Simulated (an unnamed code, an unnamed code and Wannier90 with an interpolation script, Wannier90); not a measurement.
# From a coarse GW mesh to bands everywhere: BN (Qingsongite), part 2 of 3

G0W0 gives levels on a mesh alone; what do the bands of BN (Qingsongite) look like between the points?

unnamed code; LDA, Wannier functions and G0W0, plane waves, PAW. Known limits of the many-body steps: not at the basis limit.

So far. Step 2 (LDA bands): The gap is indirect, with the least direct gap 4.34 eV higher.

**4. Wannier functions by Wannier90 (B:2s B:2p N:2p) on 10×10×10**

Localised functions give a small Hamiltonian that interpolates between mesh points at no cost.

This step: maximally localised Wannier functions from the overlaps of LDA states (plane waves, PAW).

w.win

```
num_iter = 1200
conv_tol = 1.0e-8
conv_window = 5
dis_num_iter = 4000
dis_conv_tol = 1.0e-8
dis_mix_ratio = 0.7
write_hr = true
use_ws_distance = false
num_print_cycles = 50
! dft wannier90 interface
! projections by site (counted from 0) and shell: 0 2S, 0 2P, 1 2P
! states of the run's bands (counted from 1): 1-9
num_bands = 9
num_wann  = 7
dis_win_min = 0.07
dis_win_max = 31.92
dis_froz_min = 0.07
dis_froz_max = 18.28
guiding_centres = true

begin unit_cell_cart
Ang
                      0.0                   1.8075                   1.8075
                   1.8075                      0.0                   1.8075
                   1.8075                   1.8075                      0.0
end unit_cell_cart

begin atoms_frac
B                        0.0                      0.0                      0.0
N                       0.75                     0.75                     0.75
end atoms_frac

mp_grid = 10 10 10

[... the mesh's points ...]
```

Started as:

```sh
$ OMP_NUM_THREADS=1 mpirun -n 8 wannier90.x w > wannier90.x.log
```

The log of the run:

```text
TEM
                                    ------

                              Lattice Vectors (Ang)
                    a_1     0.000000   1.807500   1.807500
                    a_2     1.807500   0.000000   1.807500
                    a_3     1.807500   1.807500   0.000000

                   Unit Cell Volume:      11.81041  (Ang^3)

                        Reciprocal-Space Vectors (Ang^-1)
                    b_1    -1.738087   1.738087   1.738087
                    b_2     1.738087  -1.738087   1.738087
                    b_3     1.738087   1.738087  -1.738087

 *----------------------------------------------------------------------------*
 |   Site       Fractional Coordinate          Cartesian Coordinate (Ang)     |
 +----------------------------------------------------------------------------+
 | b    1   0.00000   0.00000   0.00000   |    0.00000   0.00000   0.00000    |
 | n    1   0.75000   0.75000   0.75000   |    2.71125   2.71125   2.71125    |
 *----------------------------------------------------------------------------*
                                ------------
                                K-POINT GRID
                                ------------

             Grid size = 10 x 10 x 10      Total points = 1000

 *---------------------------------- MAIN ------------------------------------*
 |  Number of Wannier Functions               :                 7             |
 |  Number of Objective Wannier Functions     :                 7             |
 |  Number of input Bloch states              :                 9             |
 |  Output verbosity (1=low, 5=high)          :                 1             |
 |  Timing Level (1=low, 5=high)              :                 1             |
 |  Optimisation (0=memory, 3=speed)          :                 3             |
 |  Length Unit                               :               Ang             |
 |  Post-processing setup (write *.nnkp)      :                 F             |
 |  Using Gamma-only branch of algorithms     :                 F             |
 *----------------------------------------------------------------------------*
 *------------------------------- WANNIERISE ---------------------------------*
 |  Total number of iterations                :              1200             |
 |  Number of CG steps before reset           :                 5             |
 |  Trial step length for line search         :             2.000             |
 |  Convergence tolerence                     :         0.100E-07             |
 |  Convergence window                        :                 5             |
 |  Iterations between writing output         :                50             |
 |  Iterations between backing up to disk     :               100             |
 |  Write r^2_nm to file                      :                 F             |
 |  Write xyz WF centres to file              :                 F             |
 |  Write on-site energies <0n|H|0n> to file  :                 F             |
 |  Use guiding centre to control phases      :                 T             |
 |  Use phases for initial projections        :                 F             |
 |  Iterations before starting guiding centres:                 0             |
 |  Iterations between using guiding centres  :                 1             |
 *----------------------------------------------------------------------------*
 *------------------------------- DISENTANGLE --------------------------------*
 |  Using band disentanglement                :                 T             |
 |  Total number of iterations                :              4000             |
 |  Mixing ratio                              :             0.700             |
 |  Convergence tolerence                     :         1.000E-08             |
 |  Convergence window                        :                 3             |
 *----------------------------------------------------------------------------*
 *-------------------------------- PLOTTING ----------------------------------*
 |  Plotting Hamiltonian in WF basis          :                 T             |
 *----------------------------------------------------------------------------*

 *---------------------------------- K-MESH ----------------------------------*
 +----------------------------------------------------------------------------+
 |                    Distance to Nearest-Neighbour Shells                    |
 |                    ------------------------------------                    |
 |          Shell             Distance (Ang^-1)          Multiplicity         |
 |          -----             -----------------          ------------         |
 |             1                   0.301046                      8            |
 |             2                   0.347617                      6            |
 |             3                   0.491605                     12            |
 |             4                   0.576458                     24            |
 |             5                   0.602091                      8            |
 |             6                   0.695235                      6            |
 |             7                   0.757615                     24            |
 |             8                   0.777296                     24            |
[...]
+----------------------------------------------------------------------------+
 |                              Energy  Windows                               |
 |                              ---------------                               |
 |                   Outer:    0.07000  to   31.92000  (eV)                   |
 |                   Inner:    0.07000  to   18.28000  (eV)                   |
 +----------------------------------------------------------------------------+
   Number of target bands to extract:    7

                   Unitarised projection of Wannier functions
                   ------------------------------------------
   A_mn = <psi_m|g_n> --> S = A.A^+ --> U = S^-1/2.A
   In dis_project... done
   Using an inner window (linner = T)
   In dis_proj_froz... done

                   Extraction of optimally-connected subspace
                   ------------------------------------------
 +---------------------------------------------------------------------+<-- DIS
 |  Iter     Omega_I(i-1)      Omega_I(i)      Delta (frac.)           |<-- DIS
 +---------------------------------------------------------------------+<-- DIS
       1       5.79859955       5.62543611       3.078E-02              <-- DIS
       2       5.65308254       5.56702361       1.546E-02              <-- DIS
       3       5.58259667       5.53537038       8.532E-03              <-- DIS
      50       5.46792839       5.46796899      -7.425E-06              <-- DIS
     100       5.46792078       5.46792262      -3.364E-07              <-- DIS
     150       5.46792246       5.46792254      -1.381E-08              <-- DIS

             <<<      Delta < 1.000E-08  over  3 iterations     >>>
             <<< Disentanglement convergence criteria satisfied >>>

        Final Omega_I     5.46792254 (Ang^2)

 +----------------------------------------------------------------------------+

 Writing checkpoint file w.chk... done

 *------------------------------- WANNIERISE ---------------------------------*
 +--------------------------------------------------------------------+<-- CONV
 | Iter  Delta Spread     RMS Gradient      Spread (Ang^2)      Time  |<-- CONV
 +--------------------------------------------------------------------+<-- CONV

 ------------------------------------------------------------------------------
 Initial State
  WF centre and spread    1  ( -0.000000,  0.000000,  0.000000 )     1.52262130
  WF centre and spread    2  ( -0.000000,  0.000000,  0.000000 )     1.36369101
  WF centre and spread    3  ( -0.000000,  0.000000,  0.000000 )     1.36369101
  WF centre and spread    4  (  0.000000,  0.000000, -0.000000 )     1.36369101
  WF centre and spread    5  (  2.711250,  2.711250,  2.711250 )     0.80473664
  WF centre and spread    6  (  2.711250,  2.711250,  2.711250 )     0.80473664
  WF centre and spread    7  (  2.711250,  2.711250,  2.711250 )     0.80473664
  Sum of centres and spreads (  8.133750,  8.133750,  8.133750 )     8.02790427

      0     0.803E+01     0.0000000000        8.0279042685       0.42  <-- CONV
        O_D=      0.0437701 O_OD=      2.5162116 O_TOT=      8.0279043 <-- SPRD
 ------------------------------------------------------------------------------
 Cycle:      1
  WF centre and spread    1  ( -0.000000,  0.000000,  0.000000 )     1.45562292
  WF centre and spread    2  ( -0.000000,  0.000000,  0.000000 )     1.33980838
  WF centre and spread    3  ( -0.000000,  0.000000,  0.000000 )     1.33980838
[...]
Sum of centres and spreads (  8.133750,  8.133750,  8.133750 )     7.77029765

      1    -0.258E+00     0.1162459397        7.7702976465       0.43  <-- CONV
        O_D=      0.0505286 O_OD=      2.2518465 O_TOT=      7.7702976 <-- SPRD
 Delta: O_D=  0.6758444E-02 O_OD= -0.2643651E+00 O_TOT= -0.2576066E+00 <-- DLTA
 ------------------------------------------------------------------------------
 Cycle:     50
[...]
Sum of centres and spreads (  8.133750,  8.133750,  8.133750 )     7.53171209

     50    -0.925E-09     0.0000140242        7.5317120945       0.83  <-- CONV
        O_D=      0.0497193 O_OD=      2.0140703 O_TOT=      7.5317121 <-- SPRD
 Delta: O_D= -0.3691954E-07 O_OD=  0.3599492E-07 O_TOT= -0.9246142E-09 <-- DLTA
 ------------------------------------------------------------------------------

             <<<     Delta < 1.000E-08  over  5 iterations     >>>
             <<< Wannierisation convergence criteria satisfied >>>

 Final State
[...]
WF centre and spread    3  ( -0.000000,  0.000000,  0.000000 )     1.31936959
  WF centre and spread    4  ( -0.000000,  0.000000, -0.000000 )     1.31936959
  WF centre and spread    5  (  2.711250,  2.711250,  2.711250 )     0.71575955
  WF centre and spread    6  (  2.711250,  2.711250,  2.711250 )     0.71575955
  WF centre and spread    7  (  2.711250,  2.711250,  2.711250 )     0.71575955
  Sum of centres and spreads (  8.133750,  8.133750,  8.133750 )     7.53171209

         Spreads (Ang^2)       Omega I      =     5.467922538
        ================       Omega D      =     0.049719259
                               Omega OD     =     2.014070298
    Final Spread (Ang^2)       Omega Total  =     7.531712095
 ------------------------------------------------------------------------------

 Writing checkpoint file w.chk... done

 *---------------------------------------------------------------------------*
 |                               PLOTTING                                    |
 *---------------------------------------------------------------------------*

 All done: wannier90 exiting
```

This step gave:

```
gauge-invariant spread     : 5.468 Å²
diagonal spread            : 0.04972 Å²
off-diagonal spread        : 2.014 Å²
total spread               : 7.532 Å²
disentanglement steps      : 158
r.m.s. interpolation error : 0.004745 eV
r.m.s. error near the gap  : 0.007322 eV
```

Near the gap the model misses directly solved bands by 7.3 meV r.m.s. and by 31 meV at most in the window tested. This tests the starting bands, not the corrections carried with them.

Wannier functions, by row:

```csv
function,x (Å),y (Å),z (Å),spread (Å²),nearest atom,distance (Å)
1,0,0,0,1.426,B1,0
2,0,0,0,1.319,B1,0
3,0,0,0,1.319,B1,0
4,0,0,0,1.319,B1,0
5,2.711,2.711,2.711,0.716,N2,0
6,2.711,2.711,2.711,0.716,N2,0
7,2.711,2.711,2.711,0.716,N2,0
```

Frozen up to 7.36 eV; above it the model need not follow the bands. Electronic bands along the path, in eV, zero at the valence-band top:

```csv
point,band 2,band 3,band 4,band 5,band 6,band 7,band 8
Γ,0.00,0.00,0.00,8.70,8.70,8.70,10.41
halfway,-3.91,-3.03,-3.03,6.69,12.54,13.28,13.28
X,-8.88,-4.92,-4.92,4.36,12.61,17.69,17.69
halfway,-8.67,-6.00,-4.71,5.33,13.19,17.11,17.41
U,-8.07,-7.72,-4.09,6.84,14.49,15.64,16.61
jump to K,-8.07,-7.72,-4.09,6.84,14.49,15.64,16.61
halfway,-5.71,-3.92,-1.12,10.57,10.58,11.08,13.50
Γ,0.00,0.00,0.00,8.70,8.70,8.70,10.41
halfway,-5.45,-1.13,-1.13,9.62,10.21,10.21,13.47
L,-10.71,-1.95,-1.95,10.20,10.58,10.58,15.01
halfway,-9.71,-4.81,-3.47,9.58,11.34,14.30,15.60
W,-7.50,-7.02,-6.56,9.44,13.21,14.67,17.42
halfway,-8.46,-5.81,-5.73,6.43,13.55,16.07,17.58
X,-8.88,-4.92,-4.92,4.36,12.61,17.69,17.69
```

The same for Kohn-Sham, solved directly:

```csv
point,band 2,band 3,band 4,band 5,band 6,band 7,band 8
Γ,0.00,0.00,0.00,8.70,8.70,8.70,10.41
X,-8.88,-4.92,-4.92,4.36,9.17,17.69,17.69
U,-8.07,-7.72,-4.09,6.81,12.78,15.64,16.51
K,-8.07,-7.72,-4.09,6.81,12.78,15.64,16.51
Γ,0.00,0.00,0.00,8.70,8.70,8.70,10.41
L,-10.71,-1.95,-1.95,10.20,10.58,10.58,15.01
W,-7.50,-7.02,-6.56,9.44,13.22,14.26,14.66
X,-8.88,-4.92,-4.92,4.36,9.17,17.69,17.69
```

The first set of electronic bands as a text plot (rows in eV, shown from -8.0 to 10.4 only):

```
   10.0 |  +                   + ++++      +++++++++++
    9.2 | +                  ++   ++++   +++          ++++++
    8.4 |+++                +        ++++
    7.7 |   +              +                                +
    6.9 |    +++          +                                  +
    6.2 |       +       ++
    5.4 |        +     +                                      +
    4.6 |         +++++                                        ++
    3.9 |
    3.1 |
    2.3 |
    1.6 |
    0.8 |
    0.0 |**                       ********
   -0.7 |  *                     *  **    **
   -1.5 |   *                  ** ***    *  ****
   -2.3 |    **              **           *     *****
   -3.0 |    ***            *    ***                **
   -3.8 |      **         **    *          *         ***
   -4.6 |        *********       *                    * *
   -5.3 |       *     *        *            *          *      ***
   -6.1 |        *     *     ** *                       **  **
   -6.9 |               *   *  *             *           ***
   -7.6 |         **     *** **                          ***
         Γ           X  U|K            Γ         L        W     X
```

[end of part 2 of 3]

[Paths, hosts, dates, memory and timing lines, banners, echoed tables and standing remarks are left out of the program output.]

[Logs are printed without paths, hosts, clocks, repeated set-up lines and the standing remarks that a program may print on its own settings, such as how far it seeks lower states.]

[Runs of the session that timed out or met a known fault of the program may be left out.]

[Hosts, paths, dates, database ids (printed as entryN), source tags and the programs' standing remarks are cut or masked in the printed files.]
